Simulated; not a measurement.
**BaH2 (model cell, started as rutile): the cell at rest**

Task: relax BaH2 (model cell, started as rutile) tightly.

Method: DFT PBEsol, scalar-relativistic, plane waves, PAW.

The structure was built from a prototype and need not be the compound's stable phase.

## (1) Starting point

Symmetry: P4_2/mnm, No. 136, tetragonal system. Conventional cell: a = 6.407 Å, b = 6.407 Å, c = 4.133 Å, α = 90.00°, β = 90.00°, γ = 90.00°. Nearest to Ba lie 6 H at 2.72 to 2.76 Å. Nearest to H lie 3 Ba at 2.72 to 2.76 Å. Farther neighbours are not listed.

## (2) Probe on a coarse mesh

A quick single point on a coarse mesh tells whether the cell has a gap and how far it is from rest, which sets the k mesh and smearing that follow.

Contents of input.yaml:

```yaml
crystal:
  lattice:
    - [6.4075, 0.0, 0.0]
    - [0.0, 6.4075, 0.0]
    - [0.0, 0.0, 4.13284]
  atoms:
    - { symbol: Ba, position: [0.0, 0.0, 0.0] }
    - { symbol: Ba, position: [0.5, 0.5, 0.5] }
    - { symbol: H, position: [0.305, 0.305, 0.0] }
    - { symbol: H, position: [0.695, 0.695, 0.0] }
    - { symbol: H, position: [0.805, 0.195, 0.5] }
    - { symbol: H, position: [0.195, 0.805, 0.5] }
kpoints:
  mp_grid: { grid: [4, 4, 4] }
hamiltonian:
  xc: pbesol
scf:
  occupations: { method: gaussian, width: 0.1 }
output:
  forces: true
  stress: true
  eigenvalues: true
```

Launch:

```sh
$ dft run input.yaml --threads 8 --pin off --max-ram 14336MiB --backend cpu --events-out ev --progress --plain --runs-dir out
```

Numbers of over 12 decimals in the logs are rounded to 6 here.

Log:

```text
Engine: dft, aarch64-unknown-linux-gnu
Pseudopotentials: kind: paw
Pseudopotential: Ba, paw, valence charge 10, recommended cutoff 420 eV (normal), Ba.paw
Pseudopotential: H, paw, valence charge 1, recommended cutoff 420 eV (normal), H.paw
Functional definition: PBEsol
  exchange = pbesol_x
  correlation = pbesol_c
Crystal: 6 atoms, lattice volume = 169.678 Å³
[...]
k-point 0: bands = [... 8 lower, -0.6231, 0.4729, 1.6585, 1.6585, 3.9311, 4.2215, 4.9212, 6.9157, ... 1 higher]
  k-point 1: bands = [... 8 lower, 0.0281, 0.9321, 1.1965, 1.1965, 4.4025, 5.0676, 5.5579, 5.5579, ... 1 higher]
  k-point 2: bands = [... 8 lower, 0.7901, 0.7901, 1.0601, 1.0601, 4.8742, 4.8742, 5.4577, 5.4577, ... 1 higher]
  k-point 17: bands = [... 8 lower, 0.6542, 0.6542, 1.2800, 1.2800, 4.3950, 4.3950, 5.7392, 5.7392, ... 1 higher]
[key lines of the parts left out:]
SCF converged after 6 iterations
Free energy (F): -11789.481885 eV
Fermi energy:    2.800244 eV
P = ⅓ Tr σ = -2.0712 GPa (-20.712 kbar)
```

Run time: 1.1 s. Hardware: 8 threads of Arm Neoverse V2, shared host; peak memory 0.51 GiB.

A gap read on the k-mesh alone can miss the band edges.

Numbers from this step:

| Quantity | Value |
| --- | --- |
| pressure | -2.071 GPa |
| gap on the k-mesh | 2.271 eV |
| volume per atom | 28.28 Å³ |
| direct gap on mesh | 2.273 eV |

The coarse mesh shows a gap of 2.27 eV and a pressure of -2.1 GPa.

## (3) Relaxation

The cell and atoms are relaxed, since residual forces and stress would shift the frequencies.

input.yaml, the sections that differ from step 2:

```yaml
kpoints:
  mp_grid: { grid: [4, 4, 6] }
scf:
  occupations: { method: gaussian, width: 0.02 }
output:
  forces: true
  stress: true
  eigenvalues: true
  write_density: true
  write_potential: true
  elf: true
  volumetric_format: npy
relax:
  adjacent_minimum: "off"
  f_tol: 0.005
  max_steps: 80
  cell: { stress_tol: 0.05 }
# crystal, hamiltonian: as in step 2
```

Log:

```text
[...]
Crystal: 6 atoms, lattice volume = 169.678 Å³
Basis set: ecut = 420 eV, 3321 PW (Γ), exchange–correlation on 90×90×60 points (8 copies of the dense FFT grid, shifted against one another)
Bands: 18, of which v1, the nominal top of the filled ones, is band 12 counted from 1 (11 counted from 0)
Symmetry: 16 space group operations
[...]
k-points: 24 of 96
[...]
SCF iter   1: F=—  HF=-11789.487086 eV  |F-HF|=—  |Δ(HF+E_count)|=         —  Δρ=3.01e-3  dr2=1.53e-2  ethr=1.77e-3  ⟨swp⟩=8.9  Hψ=3059  notcnv=0
[...]
SCF iter   6: F=-11789.483870 eV  HF=-11789.483870 eV  |F-HF|=1.85e-8  |Δ(HF+E_count)|=   2.05e-7  Δρ=2.05e-6  dr2=1.22e-8  ethr=4.17e-10  ⟨swp⟩=13.8  Hψ=3527  notcnv=0
SCF 1 converged in 6 iterations: F = -11789.483870 eV  dr2 = 1.22e-8
[...]
relax step   1: F+E_penalty+E_count = -11789.48386963 eV  Δ(F+E_penalty+E_count) = +0.000e0 eV  max|allowed force component| = 5.298e-2 eV/Å  Δτ_max = 0.0000 Å  P = -2.078 GPa  Ω = 169.678 Å³  (6 SCF iters, dr2 threshold 1.00e-7 eV, accepted)
Crystal: 6 atoms, lattice volume = 154.115 Å³
Basis set: ecut = 420 eV, 2985 PW (Γ), exchange–correlation on 90×90×60 points (8 copies of the dense FFT grid, shifted against one another)
[...]
iter 1 solved again at ethr=2.45e-4 eV; its pass at ethr=3.10e-3 eV (dr2=5.89e-2 eV) is discarded
[...]
SCF iter   5: F=-11789.699900 eV  HF=-11789.699899 eV  |F-HF|=8.69e-7  |Δ(HF+E_count)|=   2.81e-5  Δρ=1.49e-5  dr2=4.73e-7  ethr=2.50e-9  ⟨swp⟩=11.1  Hψ=4031  notcnv=0
SCF 2 converged in 5 iterations: F = -11789.699900 eV  dr2 = 4.73e-7
relax step   2: F+E_penalty+E_count = -11789.69989971 eV  Δ(F+E_penalty+E_count) = -2.160e-1 eV  max|allowed force component| = 1.705e-2 eV/Å  Δτ_max = 0.0527 Å  P = -0.598 GPa  Ω = 154.115 Å³  energy of the carried Pulay correction = +3.693e-3 eV  (5 SCF iters, dr2 threshold 6.00e-7 eV, accepted)
Crystal: 6 atoms, lattice volume = 143.774 Å³
Basis set: ecut = 420 eV, 2803 PW (Γ), exchange–correlation on 90×90×60 points (8 copies of the dense FFT grid, shifted against one another)
[...]
SCF iter   5: F=-11789.768317 eV  HF=-11789.768316 eV  |F-HF|=8.32e-7  |Δ(HF+E_count)|=   1.39e-5  Δρ=1.55e-5  dr2=5.31e-7  ethr=2.50e-9  ⟨swp⟩=13.0  Hψ=4505  notcnv=0
SCF 3 converged in 5 iterations: F = -11789.768317 eV  dr2 = 5.31e-7
  Residual-converged pass: ⟨swp⟩=1.1  Hψ=531  notcnv=0  max |occ|·‖R‖ = 7.0e-9 eV (tolerance 1.0e-8 eV)  dr2=5.31e-7  dr2_onsite=1.56e-8  max |Δocc| = 0.0e0
relax step   3: F+E_penalty+E_count = -11789.76831702 eV  Δ(F+E_penalty+E_count) = -6.842e-2 eV  max|allowed force component| = 8.267e-2 eV/Å  Δτ_max = 0.0174 Å  P = +0.346 GPa  Ω = 143.774 Å³  energy of the carried Pulay correction = +6.351e-3 eV  (5 SCF iters, dr2 threshold 6.00e-7 eV, accepted)
[...]
relax step   4: F+E_penalty+E_count = -11789.77686978 eV  Δ(F+E_penalty+E_count) = -8.553e-3 eV  max|allowed force component| = 4.103e-2 eV/Å  Δτ_max = 0.0791 Å  P = -0.136 GPa  Ω = 145.291 Å³  energy of the carried Pulay correction = +5.950e-3 eV  (6 SCF iters, dr2 threshold 4.27e-7 eV, accepted)
[...]
relax step   5: F+E_penalty+E_count = -11789.77975944 eV  Δ(F+E_penalty+E_count) = -2.890e-3 eV  max|allowed force component| = 1.947e-3 eV/Å  Δτ_max = 0.0256 Å  P = +0.000 GPa  Ω = 144.880 Å³  energy of the carried Pulay correction = +6.058e-3 eV  (5 SCF iters, dr2 threshold 1.05e-7 eV, accepted)
Basis set: ecut = 420 eV, 2835 PW (Γ), exchange–correlation on 80×80×60 points (8 copies of the dense FFT grid, shifted against one another)
[...]
SCF iter   5: F=-11789.777244 eV  HF=-11789.777244 eV  |F-HF|=1.46e-11  |Δ(HF+E_count)|=  2.44e-10  Δρ=6.20e-8  dr2=1.24e-11  ethr=1.00e-12  ⟨swp⟩=5.9  Hψ=1686  notcnv=0
SCF 6 converged in 5 iterations: F = -11789.777244 eV  dr2 = 1.24e-11
relax step   6: F+E_penalty+E_count = -11789.77724432 eV  Δ(F+E_penalty+E_count) = +2.515e-3 eV  max|allowed force component| = 2.085e-3 eV/Å  Δτ_max = 0.0000 Å  P = -0.018 GPa  Ω = 144.880 Å³  stress off target by 3.70e-2 GPa  SCF on the basis re-selected at this cell (its energy is not comparable with the rows above)  (5 SCF iters)
basis re-selected at this cell: Δ(F+E_penalty+E_count) = +2.515e-3 eV, ΔP = -0.018 GPa vs the last step (what re-selecting the basis moved, of the pressure what is left beyond the Pulay correction that the steps carried, after the strain that the cell walked since its last selection, with what the two solves' SCF thresholds leave and, on support functions, any second-order correction that the steps lacked; it is no measure of the basis error at this ecutwfc). The dense FFT grid was sized anew with the basis: this SCF ran on 40×40×30 points, the steps before it on 45×45×30, so part of this shift can come from that change (see relax.cell in the input reference). [rest of the remark cut]
SCF converged after 5 iterations
Free energy (F): -11789.777244 eV
[...]
Internal energy: -11789.777244 eV  (E = F + TS)
E sigma→0 (E₀):  -11789.777244 eV
Fermi energy:    3.856603 eV
[...]
--- Forces (eV/Å), atoms counted from 1 ---
  atom   1  Ba    -0.00000000     0.00000000     0.00000000
  atom   2  Ba     0.00000000     0.00000000     0.00000000
  atom   3  H     -0.00208479    -0.00208479     0.00000000
  atom   4  H      0.00208479     0.00208479     0.00000000
  atom   5  H     -0.00208479     0.00208479     0.00000000
  atom   6  H      0.00208479    -0.00208479     0.00000000
  max |Σ_I F_I| component: 4.34e-19 eV/Å
--- Stress (GPa, compression-positive) ---
       -0.036969       0.000000       0.000000
        0.000000      -0.036969       0.000000
        0.000000       0.000000       0.020000
  P = ⅓ Tr σ = -0.0180 GPa (-0.180 kbar)
--- Band table (eV; the first three rows and the last of 24) ---
  k-point 0: bands = [... 8 lower, 0.0785, 1.1918, 3.0257, 3.0257, 4.6874, 5.6020, 6.4993, 7.5800, ... 2 higher]
  k-point 1: bands = [... 8 lower, 0.4089, 1.4525, 2.7214, 2.7214, 4.8808, 5.8807, 6.8477, 7.1745, ... 2 higher]
  k-point 2: bands = [... 8 lower, 1.1771, 1.9034, 2.2175, 2.2175, 5.4515, 6.3668, 6.5183, 6.5183, ... 2 higher]
  k-point 23: bands = [... 8 lower, 1.7717, 1.7717, 2.2029, 2.2029, 5.4519, 5.4519, 7.1093, 7.1093, ... 2 higher]
--- Relaxed structure (5 steps of the walk, 5 accepted, 1 SCFs on fresh bases) ---
  F+E_penalty+E_count = -11789.77724432 eV   max|allowed force component| = 2.085e-3 eV/Å   (the final SCF, on the basis selected at the relaxed cell)
  cell:  # Å, volume = 144.8803 Å³
    - [5.774110, 0, 0.0]
    - [0, 5.774110, 0.0]
    - [0.0, 0.0, 4.345494]
  atoms:
    - { symbol: Ba, position: [0, -1.3536663878086676e-19, 0.0] }
    - { symbol: Ba, position: [0.5, 0.5, 0.500000] }
    - { symbol: H, position: [0.318640, 0.318640, 0.0] }
    - { symbol: H, position: [0.681360, 0.681360, 0.0] }
    - { symbol: H, position: [0.818640, 0.181360, 0.500000] }
    - { symbol: H, position: [0.181360, 0.818640, 0.500000] }
```

It took 5.2 s on 8 threads; peak memory 0.57 GiB.

Step by step:

```
step  energy less that of the first step (eV)  largest force component (eV/Å)  pressure (GPa)  volume (Å³)
   1                                   0.0000                          0.0530           -2.08       169.68
   2                                  -0.2160                          0.0170           -0.60       154.12
   3                                  -0.2844                          0.0827            0.35       143.77
   4                                  -0.2930                          0.0410           -0.14       145.29
   5                                  -0.2959                          0.0019            0.00       144.88
  6*                                  -0.2934                          0.0021           -0.02       144.88
```

Relaxation steps marked * repeat the geometry before them on a plane-wave basis chosen anew for their cell, so energy and pressure can jump there.

Forces are held to the 16 operations that the run works with; a distortion that breaks them can't arise in this run.

```
conventional cell, symmetrised  before  after   change
                         a (Å)   6.407  5.774   -9.9 %
                         b (Å)   6.407  5.774   -9.9 %
                         c (Å)   4.133  4.345   +5.1 %
              volume (Å³/atom)   28.28  24.15  -14.6 %
```

The atoms that moved most (Å, as changes of fractional coordinates times the final cell):

```
atom      dx      dy     dz  length
  H4  -0.079  -0.079  0.000   0.111
  H3   0.079   0.079  0.000   0.111
  H6  -0.079   0.079  0.000   0.111
  H5   0.079  -0.079  0.000   0.111
```

The relaxed structure:

```xyz
6
Lattice="5.7741 0.0000 0.0000 0.0000 5.7741 0.0000 0.0000 0.0000 4.3455" Properties=species:S:1:pos:R:3 pbc="T T T"
Ba    0.0000    0.0000    0.0000
Ba    2.8871    2.8871    2.1727
H     1.8399    1.8399    0.0000
H     3.9342    3.9342    0.0000
H     4.7269    1.0472    2.1727
H     1.0472    4.7269    2.1727
```

Numbers from this step:

```yaml
pressure: -0.01798 GPa
gap_on_the_k_mesh: 1.662 eV
volume_per_atom: 24.15 Å³
direct_gap_on_mesh: 1.662 eV
```

ELF in the ab plane at fractional z = 0.000, with atoms of Ba and H within 0.2 Å of it. It is the smooth field of the valence electrons, not physical close to the nuclei.

Ten even steps from '0' (0.06 × 1e-1) to '9' (10.00 × 1e-1), each cell a mean:
```
1587200001003772
7885100036522587
8862000389973257
4410000499998323
0000000499999720
0000000279999950
0001210038999961
0047863113799830
0279998410244300
0389999830000000
0169999961000000
2127999982000012
7523799971000257
8862268740001688
3785113200004885
0387200000004871
```
Columns run along a (5.8 Å), rows up along b (5.8 Å). Atoms in or near the plane, at fractional coordinates: Ba at (0.00, 0.00), H at (0.32, 0.32), H at (0.68, 0.68).

Valence density in the ab plane at fractional z = 0.000, with atoms of Ba and H within 0.2 Å of it. It is the smooth field of the valence electrons, not physical close to the nuclei.

Ten even steps from '_' (0.0 e/Å³) to '@' (1.4 e/Å³), each cell a mean:
```
==%%##::________________..==%%**
@@%%==..__________________::**%%
++--..________________......::==
..________________..::--::..__..
__________________::**%%--..____
__________________..++**::______
__________________....::..______
________________________________
________......__________________
______..::==::..________________
______..++@@==..________________
______..--++::..________________
--::..........______________..::
%%**--..__________________..==##
##@@**::__________________--%%%%
::##%%--________________..++@@==
```
Columns run along a (5.8 Å), rows up along b (5.8 Å). Atoms in or near the plane, at fractional coordinates: Ba at (0.00, 0.00), H at (0.32, 0.32), H at (0.68, 0.68).

Electrostatic potential energy in the ab plane at fractional z = 0.000, with atoms of Ba and H within 0.2 Å of it. With pseudopotentials it is smooth inside the atoms' cores, unlike the true potential.

Ten even steps from '_' (-39 eV) to '@' (8 eV), each cell a mean:
```
____::**%%@@@@@@@@@@@@@@%%++..__
..::++##%%@@@@@@@@@@@@@@%%**--..
==++##%%@@@@@@@@@@@@@@@@@@%%**++
##%%%%@@@@@@@@@@@@@@%%##@@@@%%%%
@@@@@@@@@@@@@@@@@@@@--..##@@@@@@
@@@@@@@@@@@@@@@@@@@@++--%%@@@@@@
@@@@@@@@@@@@@@@@@@@@@@@@@@@@@@@@
@@@@@@@@@@@@@@@@@@@@@@@@@@@@@@@@
@@@@@@@@@@@@@@@@@@@@@@@@@@@@@@@@
@@@@@@@@%%**%%@@@@@@@@@@@@@@@@@@
@@@@@@@@==__**@@@@@@@@@@@@@@@@@@
%%%%@@@@##==%%@@@@@@@@@@@@@@%%%%
**##%%@@@@@@@@@@@@@@@@@@@@%%##**
::--**%%@@@@@@@@@@@@@@@@%%##++::
__..--##%%@@@@@@@@@@@@@@%%++::__
____::**%%@@@@@@@@@@@@@@##==..__
```
Columns run along a (5.8 Å; values clipped at the 3rd and 97th percentile), rows up along b (5.8 Å). Atoms in or near the plane, at fractional coordinates: Ba at (0.00, 0.00), H at (0.32, 0.32), H at (0.68, 0.68).

In this step the volume went from 28.28 to 24.15 Å³/atom.

## (4) Bringing the structure to rest

The relaxation is repeated from its end on the same settings, as a check that it has come to rest.

input.yaml, the sections that differ from step 3:

```yaml
crystal:
  lattice:
    - [5.774110146, 0.0, 0.0]
    - [0.0, 5.774110146, 0.0]
    - [0.0, 0.0, 4.3454938757]
  atoms:
    - { symbol: Ba, position: [0.0, 0.0, 0.0] }
    - { symbol: Ba, position: [0.5, 0.5, 0.5] }
    - { symbol: H, position: [0.3186398961, 0.3186398961, 0.0] }
    - { symbol: H, position: [0.6813601039, 0.6813601039, 0.0] }
    - { symbol: H, position: [0.8186398961, 0.1813601039, 0.5] }
    - { symbol: H, position: [0.1813601039, 0.8186398961, 0.5] }
# kpoints, hamiltonian, scf, output, relax: as in step 3
```

Log:

```text
[...]
Crystal: 6 atoms, lattice volume = 144.880 Å³
Basis set: ecut = 420 eV, 2835 PW (Γ), exchange–correlation on 80×80×60 points (8 copies of the dense FFT grid, shifted against one another)
Bands: 18, of which v1, the nominal top of the filled ones, is band 12 counted from 1 (11 counted from 0)
Symmetry: 16 space group operations
[...]
k-points: 24 of 96
[...]
cell:  # Å, volume = 144.8803 Å³
    - [5.774110146, 0.0, 0.0]
    - [0.0, 5.774110146, 0.0]
    - [0.0, 0.0, 4.3454938757]
  atoms:
    - { symbol: Ba, position: [0.0, 0.0, 0.0] }
    - { symbol: Ba, position: [0.500000, 0.500000, 0.500000] }
    - { symbol: H, position: [0.3186398961, 0.3186398961, 0.0] }
    - { symbol: H, position: [0.6813601039, 0.6813601039, 0.0] }
    - { symbol: H, position: [0.8186398961, 0.181360, 0.500000] }
    - { symbol: H, position: [0.181360, 0.8186398961, 0.500000] }
[key lines of the parts left out:]
SCF converged after 4 iterations
Free energy (F): -11789.777244 eV
Fermi energy:    3.856604 eV
P = ⅓ Tr σ = -0.0180 GPa (-0.180 kbar)
```

Wall time 1.4 s (8 threads); peak memory 0.52 GiB; 9 s of CPU time.

Little changed from the start: no atom moved by 0.005 Å and no cell edge by 0.1 %.

Valence density in the ab plane at fractional z = 0.000, with atoms of Ba and H within 0.2 Å of it. It is the smooth field of the valence electrons, not physical close to the nuclei.

Values in e/Å³, 16 rows by 16 columns, each cell a mean:
```
0.7 1.2 1.1 0.4 0.1 0.0 0.0 0.0 0.0 0.0 0.0 0.1 0.2 0.7 1.3 1.0
1.3 1.2 0.7 0.2 0.1 0.0 0.0 0.0 0.0 0.0 0.1 0.1 0.2 0.4 1.0 1.3
0.8 0.6 0.3 0.1 0.0 0.0 0.0 0.0 0.0 0.1 0.2 0.2 0.2 0.2 0.4 0.7
0.2 0.1 0.1 0.0 0.0 0.0 0.0 0.0 0.1 0.2 0.4 0.5 0.3 0.2 0.2 0.2
0.0 0.0 0.0 0.0 0.0 0.0 0.0 0.0 0.1 0.3 0.9 1.2 0.5 0.2 0.1 0.1
0.0 0.0 0.0 0.0 0.0 0.0 0.0 0.0 0.1 0.3 0.8 0.9 0.4 0.2 0.1 0.0
0.0 0.0 0.0 0.0 0.0 0.0 0.0 0.0 0.1 0.2 0.3 0.3 0.2 0.1 0.0 0.0
0.0 0.0 0.0 0.0 0.1 0.1 0.1 0.1 0.1 0.1 0.1 0.1 0.1 0.0 0.0 0.0
0.0 0.0 0.0 0.1 0.2 0.2 0.2 0.1 0.1 0.0 0.0 0.0 0.0 0.0 0.0 0.0
0.0 0.0 0.1 0.2 0.4 0.6 0.4 0.2 0.1 0.0 0.0 0.0 0.0 0.0 0.0 0.0
0.0 0.0 0.1 0.3 0.8 1.4 0.6 0.2 0.1 0.0 0.0 0.0 0.0 0.0 0.0 0.0
0.1 0.1 0.1 0.2 0.5 0.8 0.4 0.2 0.1 0.0 0.0 0.0 0.0 0.0 0.1 0.1
0.4 0.3 0.2 0.2 0.2 0.3 0.2 0.1 0.0 0.0 0.0 0.0 0.0 0.1 0.2 0.4
1.2 0.9 0.5 0.2 0.1 0.1 0.1 0.0 0.0 0.0 0.0 0.0 0.1 0.3 0.7 1.1
1.1 1.3 0.9 0.3 0.1 0.0 0.0 0.0 0.0 0.0 0.0 0.0 0.1 0.6 1.2 1.2
0.4 1.1 1.2 0.4 0.1 0.0 0.0 0.0 0.0 0.0 0.0 0.0 0.2 0.8 1.3 0.7
```
Columns run along a (5.8 Å), rows up along b (5.8 Å). Atoms in or near the plane, at fractional coordinates: Ba at (0.00, 0.00), H at (0.32, 0.32), H at (0.68, 0.68).

Electrostatic potential energy in the ab plane at fractional z = 0.000, with atoms of Ba and H within 0.2 Å of it. With pseudopotentials it is smooth inside the atoms' cores, unlike the true potential.

Ten even steps from '_' (-39 eV) to '@' (8 eV), each cell a mean:
```
____::**%%@@@@@@@@@@@@@@%%++..__
..::++##%%@@@@@@@@@@@@@@%%**--..
==++##%%@@@@@@@@@@@@@@@@@@%%**++
##%%%%@@@@@@@@@@@@@@%%##@@@@%%%%
@@@@@@@@@@@@@@@@@@@@--..##@@@@@@
@@@@@@@@@@@@@@@@@@@@++--%%@@@@@@
@@@@@@@@@@@@@@@@@@@@@@@@@@@@@@@@
@@@@@@@@@@@@@@@@@@@@@@@@@@@@@@@@
@@@@@@@@@@@@@@@@@@@@@@@@@@@@@@@@
@@@@@@@@%%**%%@@@@@@@@@@@@@@@@@@
@@@@@@@@==__**@@@@@@@@@@@@@@@@@@
%%%%@@@@##==%%@@@@@@@@@@@@@@%%%%
**##%%@@@@@@@@@@@@@@@@@@@@%%##**
::--**%%@@@@@@@@@@@@@@@@%%##++::
__..--##%%@@@@@@@@@@@@@@%%++::__
____::**%%@@@@@@@@@@@@@@##==..__
```
Columns run along a (5.8 Å; values clipped at the 3rd and 97th percentile), rows up along b (5.8 Å). Atoms in or near the plane, at fractional coordinates: Ba at (0.00, 0.00), H at (0.32, 0.32), H at (0.68, 0.68).

(Continued in part 2 of 2.)

[Logs are printed without paths, hosts, clocks, repeated set-up lines and the standing remarks that a program may print on its own settings, such as how far it seeks lower states.]

[Hosts, paths, dates, database ids (printed as entryN), source tags and the programs' standing remarks are cut or masked in the printed files.]
